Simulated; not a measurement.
Computed results, one entry a study.

```json
{"subject": "Simulated STM of Ag(100)-(3x1)-P, top site", "lattice_ang": [[8.6762, 0.0, 0.0], [0.0, 2.8921, 0.0], [0.0, 0.0, 25.7049]], "atoms": [["Ag", 0.1667, 0.5, 0.3307], ["Ag", 0.5, 0.5, 0.3307], ["Ag", 0.8333, 0.5, 0.3307], ["Ag", 0.0, 0.0, 0.4102], ["Ag", 0.3333, 0.0, 0.4102], ["Ag", 0.6667, 0.0, 0.4102], ["Ag", 0.1684, 0.5, 0.4869], ["Ag", 0.5, 0.5, 0.4908], ["Ag", 0.8316, 0.5, 0.4869], ["Ag", 1.0, 0.0, 0.5626], ["Ag", 0.3299, 0.0, 0.5672], ["Ag", 0.6701, 0.0, 0.5672], ["P", 1.0, 0.0, 0.6527]], "method": "plane-wave DFT, PBEsol, built-in PAW; Tersoff-Hamann images (and 3 further levels or steps)", "program": "unnamed code", "settings_of_one_run": "cutoff 420 eV, 8×20×1 k-mesh, Fermi-Dirac occupations, smearing width 0.05 eV, surface Ag(100)-(3x1)-P, top site, biases (-0.2, -0.7, -1.5, 0.2, 0.7, 1.5) V, heights (3, 4.5) Å, PAW set soft 2", "cost": "6 runs, 23 min in all on 4 threads of Arm Neoverse V1, shared host (the runs of this entry)", "notes": "The program’s warnings: xc potential rough in thin density. The in-plane cell was held at the value typed in, not relaxed. Spin-orbit coupling is left out, which matters for the bands of elements this heavy.", "results": {"work_function": "5.20 eV", "filled_states_sample_bias_minus_0p2_v_setpoint_the_mean_density_at_4p5_a": "corrugation 1.5 Å, highest over P", "filled_states_sample_bias_minus_0p7_v_setpoint_the_mean_density_at_4p5_a": "corrugation 1.8 Å, highest over P", "filled_states_sample_bias_minus_1p5_v_setpoint_the_mean_density_at_4p5_a": "corrugation 1.7 Å, highest over P", "empty_states_sample_bias_plus_0p2_v_setpoint_the_mean_density_at_4p5_a": "corrugation 2.0 Å, highest over P", "empty_states_sample_bias_plus_0p7_v_setpoint_the_mean_density_at_3_a": "corrugation 1.7 Å, highest over P", "empty_states_sample_bias_plus_0p7_v_setpoint_the_mean_density_at_4p5_a": "corrugation 1.1 Å, highest over P", "empty_states_sample_bias_plus_1p5_v_setpoint_the_mean_density_at_3_a": "corrugation 1.7 Å, highest over P", "empty_states_sample_bias_plus_1p5_v_setpoint_the_mean_density_at_4p5_a": "corrugation 1.2 Å, highest over P"}}
```

[Logs are printed without paths, hosts, clocks, repeated set-up lines and the standing remarks that a program may print on its own settings, such as how far it seeks lower states.]

[Hosts, paths, dates, database ids (printed as entryN), source tags and the programs' standing remarks are cut or masked in the printed files.]
